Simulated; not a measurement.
## Scatterers in a linear Zn chain

Wanted: T(E), conductance and thermopower of the chain with each of a few defects.

Main program and level: unnamed code; DFT PBE, plane waves, PAW; relaxation of a chain's period, in the first sound run; inputs show where later runs differ.

### 1. The structure

The cell holds 1 atom: 1 Zn. Cell: a = 7.500 Å, b = 7.500 Å, c = 2.269 Å, α = 90.0°, β = 90.0°, γ = 90.0°. Vacuum lies along a and b. The structure's axis is c.

### 2. The relaxed wire

Band widths follow the bond lengths, so the chain is relaxed first. The atoms and the third cell vector are free; the box across stays fixed as vacuum. Moments are seeded so that a magnetic state can form if it lies lower. A Fermi-Dirac smearing is set since the result may be a metal. The pressure printed is a third of the stress's trace over the whole box, vacuum included; only the stress along the axis is relaxed.

Input file input.yaml:

```yaml
crystal:
  lattice:
    - [7.5, 0.0, 0.0]
    - [0.0, 7.5, 0.0]
    - [0.0, 0.0, 2.2692]
  atoms:
    - { symbol: Zn, position: [0.5, 0.5, 0.0], spin: 0.5 }
magnetization:
  spin_polarized: true
kpoints:
  mp_grid: { grid: [1, 1, 36] }
scf:
  occupations: { method: fermi_dirac, width: 0.05 }
hamiltonian:
  xc: pbe
relax:
  cell: { fix: [a, b, alpha, beta, gamma] }
  max_steps: 60
```

Launch:

```console
$ dft run input.yaml --threads 4 --pin off --max-ram 8192MiB --backend cpu --events-out ev --progress --plain --runs-dir out
```

Numbers of over 12 decimals in the logs are rounded to 6 here.

The log of the run:

```text
Engine: dft, aarch64-unknown-linux-gnu
Pseudopotentials: kind: paw
Pseudopotential: Zn, paw, valence charge 12, recommended cutoff 420 eV (normal), Zn.paw
Functional definition: PBE
  parameter kappa = 0.804
  parameter beta = 0.066725
  exchange = pbe_x(kappa = kappa, mu = beta*pi^2/3)
  correlation = pbe_c(beta = beta)
Crystal: 1 atoms, lattice volume = 127.643 Å³
Basis set: ecut = 420 eV, 2511 PW (Γ), exchange–correlation on 108×108×32 points (8 copies of the dense FFT grid, shifted against one another)
Bands: 11, of which v1, the nominal top of the filled ones, is band 6 counted from 1 (5 counted from 0)
Symmetry: 16 space group operations
Space group: P4/mmm (ITA 123), of the structure as read, at distance tolerance 5.0e-5 Å
Magnetic group: BNS 123.339 (UNI 999), of the structure as read, at distance tolerance 5.0e-5 Å
k-points: 19 of 36
Non-local potential: Zn, projectors of the file, l = 0: 2, l = 1: 2, l = 2: 3, l = 3: 1
PAW form: soft (Blöchl's): semilocal exchange-correlation on the pseudo side does not see the compensation charge
PAW one-centre angular grid: Zn, 590 points (default); XC on 64 Gauss nodes
Initial density: superposition of atomic densities (neutral atoms: chi_scale 0, normalization atom)
Starting moments: Σ|m| = 0.5 μB on 1 of 1 site
Initial wavefunctions: pseudopotential atomic-orbital guess
Functional: x = pbe(κ = 0.804, μ = 0.219515), c = pbe(β = 0.066725)
iter 1 solved again at ethr=1.92e-3 eV; its pass at ethr=3.10e-3 eV (dr2=2.30e-1 eV) is discarded
SCF iter   1: F=—  HF=-3317.908276 eV  |F-HF|=—  |Δ(HF+E_count)|=         —  Δρ=2.50e-2 (↑2.50e-2 ↓1.61e-2)  dr2=2.36e-1  dr2_m=4.51e-1  M=0.122 μB ∫|m|=0.122 μB  β_m=0.30  ethr=1.92e-3  ⟨swp⟩=1.0  Hψ=3357  notcnv=0
preconditioner: auto → LDOS  [metal: Δε(μ)=0.028 eV  Ē_g=11.253 eV  σ=0.050 eV  W_gap=0.14  n_scr=12 (ndim 8)  ℏωp=11.4 eV  f_vac=0.694  D(μ)=1.62/eV (n_scr^D=8)]
spin=Collinear: LDOS preconditioning applied to the charge; magnetization (m = ρ↑ − ρ↓) channel mixes plain (no charge-response kernel on spin).
SCF iter   2: F=—  HF=-3317.892221 eV  |F-HF|=—  |Δ(HF+E_count)|=   1.61e-2  Δρ=1.58e-2 (↑1.58e-2 ↓1.36e-2)  dr2=1.17e-1  dr2_m=2.30e-1  M=0.120 μB ∫|m|=0.120 μB  β_m=0.30  ethr=1.92e-3  ⟨swp⟩=2.6  Hψ=667  notcnv=0
SCF iter   3: F=—  HF=-3317.880699 eV  |F-HF|=—  |Δ(HF+E_count)|=   1.15e-2  Δρ=1.06e-2 (↑1.06e-2 ↓1.02e-2)  dr2=3.47e-2  dr2_m=1.18e-1  M=0.118 μB ∫|m|=0.118 μB  β_m=0.30  ethr=9.76e-4  ⟨swp⟩=2.0  Hψ=788  notcnv=0  defer=11
SCF iter   4: F=—  HF=-3317.883821 eV  |F-HF|=—  |Δ(HF+E_count)|=   3.12e-3  Δρ=7.71e-3 (↑7.00e-3 ↓7.71e-3)  dr2=4.25e-3  dr2_m=6.05e-2  M=0.110 μB ∫|m|=0.110 μB  β_m=0.30  ethr=2.89e-4  ⟨swp⟩=2.0  Hψ=565  notcnv=0  defer=20
SCF iter   5: F=—  HF=-3317.896397 eV  |F-HF|=—  |Δ(HF+E_count)|=   1.26e-2  Δρ=5.25e-3 (↑5.25e-3 ↓5.03e-3)  dr2=3.09e-4  dr2_m=3.09e-2  M=0.109 μB ∫|m|=0.109 μB  β_m=0.30  ethr=3.54e-5  ⟨swp⟩=2.2  Hψ=792  notcnv=0  defer=20
SCF iter   6: F=—  HF=-3317.898004 eV  |F-HF|=—  |Δ(HF+E_count)|=   1.61e-3  Δρ=3.73e-3 (↑3.73e-3 ↓3.62e-3)  dr2=1.37e-4  dr2_m=1.57e-2  M=0.110 μB ∫|m|=0.110 μB  β_m=0.30  ethr=2.58e-6  ⟨swp⟩=2.0  Hψ=666  notcnv=0  defer=20
SCF iter   7: F=—  HF=-3317.898943 eV  |F-HF|=—  |Δ(HF+E_count)|=   9.38e-4  Δρ=2.63e-3 (↑2.62e-3 ↓2.63e-3)  dr2=2.23e-5  dr2_m=8.05e-3  M=0.111 μB ∫|m|=0.112 μB  β_m=0.30  ethr=1.14e-6  ⟨swp⟩=2.9  Hψ=754  notcnv=0  defer=20
SCF iter   8: F=—  HF=-3317.899375 eV  |F-HF|=—  |Δ(HF+E_count)|=   4.32e-4  Δρ=1.89e-3 (↑1.86e-3 ↓1.89e-3)  dr2=1.32e-6  dr2_m=4.13e-3  M=0.113 μB ∫|m|=0.114 μB  β_m=0.30  ethr=1.86e-7  ⟨swp⟩=2.2  Hψ=642  notcnv=0  defer=20
Mixer restart at iter 8: flushing history
spin-set hold released at iteration 8 (site moments contracting): the magnetisation degrees of freedom join the quasi-Newton model from the next iteration; the mixer history was flushed
SCF iter   9: F=—  HF=-3317.899610 eV  |F-HF|=—  |Δ(HF+E_count)|=   2.36e-4  Δρ=1.36e-3 (↑1.34e-3 ↓1.36e-3)  dr2=8.14e-7  dr2_m=2.12e-3  M=0.115 μB ∫|m|=0.117 μB  β_m=0.65  ethr=1.10e-8  ⟨swp⟩=2.1  Hψ=646  notcnv=0  defer=20
SCF iter  10: F=—  HF=-3317.899916 eV  |F-HF|=—  |Δ(HF+E_count)|=   3.06e-4  Δρ=5.31e-5 (↑5.14e-5 ↓5.31e-5)  dr2=2.40e-7  dr2_m=3.13e-6  M=0.123 μB ∫|m|=0.128 μB  β_m=0.82  ethr=6.79e-9  ⟨swp⟩=3.5  Hψ=936  notcnv=0  defer=20
SCF iter  11: F=—  HF=-3317.899912 eV  |F-HF|=—  |Δ(HF+E_count)|=   3.94e-6  Δρ=4.13e-5 (↑4.13e-5 ↓3.86e-5)  dr2=1.55e-7  dr2_m=1.84e-6  M=0.127 μB ∫|m|=0.133 μB  β_m=0.91  ethr=8.33e-10  ⟨swp⟩=5.2  Hψ=1414  notcnv=0
SCF iter  12: F=—  HF=-3317.899936 eV  |F-HF|=—  |Δ(HF+E_count)|=   2.39e-5  Δρ=3.59e-5 (↑2.26e-5 ↓3.59e-5)  dr2=1.84e-6  dr2_m=2.98e-7  M=0.133 μB ∫|m|=0.139 μB  β_m=0.73  ethr=8.33e-10  ⟨swp⟩=5.2  Hψ=1485  notcnv=0
SCF iter  13: F=—  HF=-3317.899938 eV  |F-HF|=—  |Δ(HF+E_count)|=   1.89e-6  Δρ=1.23e-5 (↑1.23e-5 ↓6.77e-6)  dr2=1.12e-7  dr2_m=6.82e-8  M=0.135 μB ∫|m|=0.141 μB  β_m=0.79  ethr=1.29e-9  ⟨swp⟩=2.7  Hψ=735  notcnv=0  defer=20
SCF iter  14: F=—  HF=-3317.899938 eV  |F-HF|=—  |Δ(HF+E_count)|=   6.06e-7  Δρ=2.34e-6 (↑2.34e-6 ↓1.61e-6)  dr2=2.30e-9  dr2_m=3.66e-9  M=0.136 μB ∫|m|=0.142 μB  β_m=0.89  ethr=8.33e-10  ⟨swp⟩=4.1  Hψ=1254  notcnv=0
SCF iter  15: F=-3317.899938 eV  HF=-3317.899938 eV  |F-HF|=3.22e-10  |Δ(HF+E_count)|=   4.03e-8  Δρ=1.93e-7 (↑1.93e-7 ↓1.28e-7)  dr2=1.08e-10  dr2_m=1.11e-11  M=0.136 μB ∫|m|=0.142 μB  ethr=1.92e-11  ⟨swp⟩=3.8  Hψ=1106  notcnv=0
SCF 1 converged in 15 iterations: F = -3317.899938 eV  dr2 = 1.08e-10
  greatest PAW one-centre occupation: 0.986 electrons in one spin orbital (limit 2), on the Zn atom at site 0 (counted from 0), in its partial waves of l = 2
relax step   1: F+E_penalty+E_count = -3317.89993824 eV  Δ(F+E_penalty+E_count) = +0.000e0 eV  max|allowed force component| = 0.000e0 eV/Å  Δτ_max = 0.0000 Å  P = +1.362 GPa  Ω = 127.643 Å³  fix = [a, b, alpha, beta, gamma]  reactions: a -0.005, b -0.005 GPa  (15 SCF iters, dr2 threshold 1.00e-7 eV, accepted)
Crystal: 1 atoms, lattice volume = 131.787 Å³
Basis set: ecut = 420 eV, 2551 PW (Γ), exchange–correlation on 108×108×32 points (8 copies of the dense FFT grid, shifted against one another)
Initial density: handed on by an earlier stage of this run
Starting moments: Σ|m| = 0.5 μB on 1 of 1 site; this step starts from the density that it was given
Initial wavefunctions: those handed on with the density
iter 1 solved again at ethr=2.34e-5 eV; its pass at ethr=3.10e-3 eV (dr2=2.80e-3 eV) is discarded
[...]
relax step   5: F+E_penalty+E_count = -3318.07358498 eV  Δ(F+E_penalty+E_count) = -1.214e-3 eV  max|allowed force component| = 0.000e0 eV/Å  Δτ_max = 0.0000 Å  P = -0.042 GPa  Ω = 143.704 Å³  energy of the carried Pulay correction = -8.975e-4 eV  fix = [a, b, alpha, beta, gamma]  reactions: a -0.091, b -0.091 GPa  (8 SCF iters, dr2 threshold 1.00e-7 eV, accepted)
[...]
relax step   6: F+E_penalty+E_count = -3318.07363625 eV  Δ(F+E_penalty+E_count) = -5.127e-5 eV  max|allowed force component| = 0.000e0 eV/Å  Δτ_max = 0.0000 Å  P = -0.060 GPa  Ω = 144.091 Å³  energy of the carried Pulay correction = -9.177e-4 eV  fix = [a, b, alpha, beta, gamma]  reactions: a -0.092, b -0.092 GPa  (8 SCF iters, dr2 threshold 7.85e-9 eV, accepted)
[...]
relax step   7: F+E_penalty+E_count = -3318.07560611 eV  Δ(F+E_penalty+E_count) = -1.970e-3 eV  max|allowed force component| = 0.000e0 eV/Å  Δτ_max = 0.0000 Å  P = -0.040 GPa  Ω = 144.091 Å³  fix = [a, b, alpha, beta, gamma]  reactions: a -0.087, b -0.087 GPa  stress off target by 5.40e-2 GPa on what of the cell is left free  SCF on the basis re-selected at this cell (its energy is not comparable with the rows above)  (11 SCF iters)
[...]
relax step   8: F+E_penalty+E_count = -3318.07566238 eV  Δ(F+E_penalty+E_count) = -5.626e-5 eV  max|allowed force component| = 0.000e0 eV/Å  Δτ_max = 0.0000 Å  P = -0.057 GPa  Ω = 144.488 Å³  energy of the carried Pulay correction = -1.917e-5 eV  fix = [a, b, alpha, beta, gamma]  reactions: a -0.088, b -0.088 GPa  (7 SCF iters, dr2 threshold 7.29e-9 eV, accepted)
iter 1 solved again at ethr=3.44e-6 eV; its pass at ethr=3.10e-3 eV (dr2=4.13e-4 eV) is discarded
SCF iter   1: F=—  HF=-3318.075307 eV  |F-HF|=—  |Δ(HF+E_count)|=         —  Δρ=2.46e-5 (↑2.46e-5 ↓2.46e-5)  dr2=3.96e-7  dr2_m=1.15e-11  M=-0.000 μB ∫|m|=0.000 μB  β_m=0.30  ethr=3.44e-6  ⟨swp⟩=2.1  Hψ=3518  notcnv=0
eigensolver tolerance schedule: the retry pair's looser diagonalisation over-reported the residual by 1040.90 of it (diagonalisation noise at an unbounded share of the residual, at the tolerance the schedule requests for it); recorded, not acted on — ethr = c·dr2/N_el stays at c = 1.0e-1
preconditioner: auto → none  [insulator: Δε(μ)=0.162 eV  Ē_g=10.528 eV  σ=0.050 eV  W_gap=0.57  n_scr=12 (ndim 8)  ℏωp=10.7 eV  f_vac=0.707  D(μ)=0.64/eV (n_scr^D=4)  ε∞_Penn≈2.0]
SCF iter   2: F=—  HF=-3318.075473 eV  |F-HF|=—  |Δ(HF+E_count)|=   1.66e-4  Δρ=1.75e-5 (↑1.75e-5 ↓1.75e-5)  dr2=8.79e-8  dr2_m=7.98e-12  M=-0.000 μB ∫|m|=0.000 μB  β_m=0.35  ethr=3.30e-9  ⟨swp⟩=2.1  Hψ=676  notcnv=0
SCF iter   3: F=—  HF=-3318.075563 eV  |F-HF|=—  |Δ(HF+E_count)|=   9.01e-5  Δρ=1.10e-5 (↑1.10e-5 ↓1.10e-5)  dr2=3.03e-8  dr2_m=5.41e-12  M=-0.000 μB ∫|m|=0.000 μB  β_m=0.43  ethr=7.32e-10  ⟨swp⟩=2.9  Hψ=826  notcnv=0
SCF iter   4: F=—  HF=-3318.075616 eV  |F-HF|=—  |Δ(HF+E_count)|=   5.29e-5  Δρ=6.09e-6 (↑6.09e-6 ↓6.08e-6)  dr2=2.85e-8  dr2_m=3.22e-12  M=-0.000 μB ∫|m|=0.000 μB  β_m=0.71  ethr=2.52e-10  ⟨swp⟩=3.2  Hψ=844  notcnv=0
SCF iter   5: F=—  HF=-3318.075660 eV  |F-HF|=—  |Δ(HF+E_count)|=   4.39e-5  Δρ=1.43e-6 (↑1.43e-6 ↓1.43e-6)  dr2=5.03e-9  dr2_m=1.01e-12  M=-0.000 μB ∫|m|=0.000 μB  β_m=0.86  ethr=2.37e-10  ⟨swp⟩=3.1  Hψ=864  notcnv=0
SCF iter   6: F=—  HF=-3318.075673 eV  |F-HF|=—  |Δ(HF+E_count)|=   1.31e-5  Δρ=9.35e-8 (↑8.87e-8 ↓9.35e-8)  dr2=1.55e-10  dr2_m=1.72e-13  M=-0.000 μB ∫|m|=0.000 μB  β_m=0.85  ethr=4.19e-11  ⟨swp⟩=3.0  Hψ=682  notcnv=0
SCF iter   7: F=—  HF=-3318.075683 eV  |F-HF|=—  |Δ(HF+E_count)|=   9.67e-6  Δρ=1.31e-7 (↑1.25e-7 ↓1.31e-7)  dr2=2.01e-10  dr2_m=6.66e-14  M=-0.000 μB ∫|m|=0.000 μB  β_m=0.85  ethr=1.29e-12  ⟨swp⟩=3.7  Hψ=932  notcnv=0
SCF iter   8: F=—  HF=-3318.075683 eV  |F-HF|=—  |Δ(HF+E_count)|=   4.14e-9  Δρ=7.48e-8 (↑7.01e-8 ↓7.48e-8)  dr2=6.85e-11  dr2_m=4.00e-14  M=-0.000 μB ∫|m|=0.000 μB  β_m=0.93  ethr=1.29e-12  ⟨swp⟩=2.0  Hψ=476  notcnv=0
SCF iter   9: F=-3318.075683 eV  HF=-3318.075683 eV  |F-HF|=7.64e-11  |Δ(HF+E_count)|=   1.60e-9  Δρ=1.43e-8 (↑1.28e-8 ↓1.43e-8)  dr2=1.26e-12  dr2_m=7.73e-15  M=-0.000 μB ∫|m|=0.000 μB  ethr=1.00e-12  ⟨swp⟩=3.6  Hψ=1556  notcnv=0
the starting moments were not kept: the SCF closed with an absolute magnetisation of 2.0e-7 μB, where they sum to 0.5 μB in size (1 site). That is at most 0.1 of that sum. Measured as dr2_m measures the in/out step, that magnetisation stands 8.3e-15 eV from none, at or under the dr2_threshold of 1.0e-11 eV: it is no larger than a step whose dr2_m would equal this threshold.
SCF 9 converged in 9 iterations: F = -3318.075683 eV  dr2 = 1.26e-12
relax step   9: F+E_penalty+E_count = -3318.07568292 eV  Δ(F+E_penalty+E_count) = -2.054e-5 eV  max|allowed force component| = 0.000e0 eV/Å  Δτ_max = 0.0000 Å  P = -0.057 GPa  Ω = 144.488 Å³  fix = [a, b, alpha, beta, gamma]  reactions: a -0.089, b -0.089 GPa  stress off target by 6.93e-3 GPa on what of the cell is left free  SCF on the basis re-selected at this cell (its energy is not comparable with the rows above)  (9 SCF iters)
basis re-selected at this cell: Δ(F+E_penalty+E_count) = -2.054e-5 eV, ΔP = -0.000 GPa vs the last step (what re-selecting the basis moved, of the pressure what is left beyond the Pulay correction that the steps carried, after the strain that the cell walked since its last selection, with what the two solves' SCF thresholds leave and, on support functions, any second-order correction that the steps lacked; it is no measure of the basis error at this ecutwfc). This SCF's stress stands 6.93e-3 GPa from its target on what of the cell is left free (relax.cell.stress_tol is 5.00e-2 GPa) and its largest allowed force component is 0.00e0 eV/Å (relax.f_tol is 1.00e-2 eV/Å): [rest of the remark cut]
SCF converged after 9 iterations
Magnetization: -0.0000 μB (6.0000 up, 6.0000 down)
Absolute magnetization: 0.0000 μB (∫|ρ↑−ρ↓|, with the PAW one-centre terms)
Spin contamination: 0.0000 ħ² per cell (⟨S²⟩ above its minimum at these occupations)
Per-site moments (μB) at R_I (Å): [(-3.3686962711431585e-8, 1.059575)]
Free energy (F): -3318.075683 eV
Harris-Foulkes:  -3318.075683 eV  (|F-HF|=7.64e-11)
Internal energy: -3318.069598 eV  (E = F + TS)
E sigma→0 (E₀):  -3318.072640 eV
Entropy (-TS):   -0.006085 eV (-6.085 meV/atom)
Fermi energy:    -0.931784 eV
--- Per-component energies (eV) ---
  E_band       = -95.749549
  E_kinetic    = 129.577629
  E_local      = -3228.479034  (includes V_loc(G=0)·N_el)
  E_nonlocal   = 611.260570
  E_hartree    = 1417.008850
  E_xc         = -135.765168
  E_vxc        = -49.670923  (∫ρ·V_xc dr)
  E_paw        = -1825.140820  (= ΣΔE_a)
  E_vpaw       = -392.455179  (= ΣTr[D̂ρ^β])
  E_aug_tail   = -0.000365  (compensation charges beyond the density's cutoff)
  E_ewald      = -286.531259
  E_smearing   = -0.006085  (= −TS)
  E_closure    = 0.000000  (closes the sum)
  Σ components = -3318.075683   (vs F -3318.075683, Δ=0.00e0)
--- Forces (eV/Å), atoms counted from 1 ---
  atom   1  Zn     0.00000000     0.00000000     0.00000000
  max |Σ_I F_I| component: 3.16e-29 eV/Å
--- Stress (GPa, compression-positive) ---
       -0.088553       0.000000       0.000000
        0.000000      -0.088553       0.000000
        0.000000       0.000000       0.006930
  P = ⅓ Tr σ = -0.0567 GPa (-0.567 kbar)
--- Relaxed structure (7 steps of the walk, 7 accepted, 2 SCFs on fresh bases) ---
  F+E_penalty+E_count = -3318.07568292 eV   max|allowed force component| = 0.000e0 eV/Å   (the final SCF, on the basis selected at the relaxed cell)
  cell:  # Å, volume = 144.4876 Å³
    - [7.5, 0.0, 0.0]
    - [0.0, 7.5, 0.0]
    - [0.0, 0.0, 2.568668]
  atoms:
    - { symbol: Zn, position: [0.5, 0.5, 0.0] }
```

Wall time 11 s (4 threads of Arm Neoverse V1, shared host); peak memory 0.39 GiB.

Relaxation path:

| step | energy less that of the first step (eV) | largest force component (eV/Å) | pressure (GPa) | volume (Å³) |
| --- | --- | --- | --- | --- |
| 1 | 0.0000 | 0.0000 | 1.36 | 127.64 |
| 2 | -0.0848 | 0.0000 | 0.85 | 131.79 |
| 3 | -0.1555 | 0.0000 | 0.31 | 138.01 |
| 4 | -0.1724 | 0.0000 | 0.03 | 142.35 |
| 5 | -0.1736 | 0.0000 | -0.04 | 143.70 |
| 6 | -0.1737 | 0.0000 | -0.06 | 144.09 |
| 7* | -0.1757 | 0.0000 | -0.04 | 144.09 |
| 8 | -0.1757 | 0.0000 | -0.06 | 144.49 |
| 9* | -0.1757 | 0.0000 | -0.06 | 144.49 |

Relaxation steps marked * repeat the geometry before them on a plane-wave basis chosen anew for their cell, so energy and pressure can jump there.

| cell as run | before | after | change |
| --- | --- | --- | --- |
| c (Å) | 2.269 | 2.569 | +13.2 % |

The relaxed structure:

```xyz
1
Lattice="7.5000 0.0000 0.0000 0.0000 7.5000 0.0000 0.0000 0.0000 2.5687" Properties=species:S:1:pos:R:3
Zn    3.7500    3.7500    0.0000
```

Numbers from this step:

* energy at zero smearing: -3318.0726 eV
* cell length along the wire: 2.569 Å

The cell's length comes to 2.569 Å with no moment. That is +13 % against the start, more than a small adjustment.

The cell grew by 13.2 % in its periodic edges.

(Continued in part 2 of 5.)

[Logs are printed without paths, hosts, clocks, repeated set-up lines and the standing remarks that a program may print on its own settings, such as how far it seeks lower states.]

[Hosts, paths, dates, database ids (printed as entryN), source tags and the programs' standing remarks are cut or masked in the printed files.]
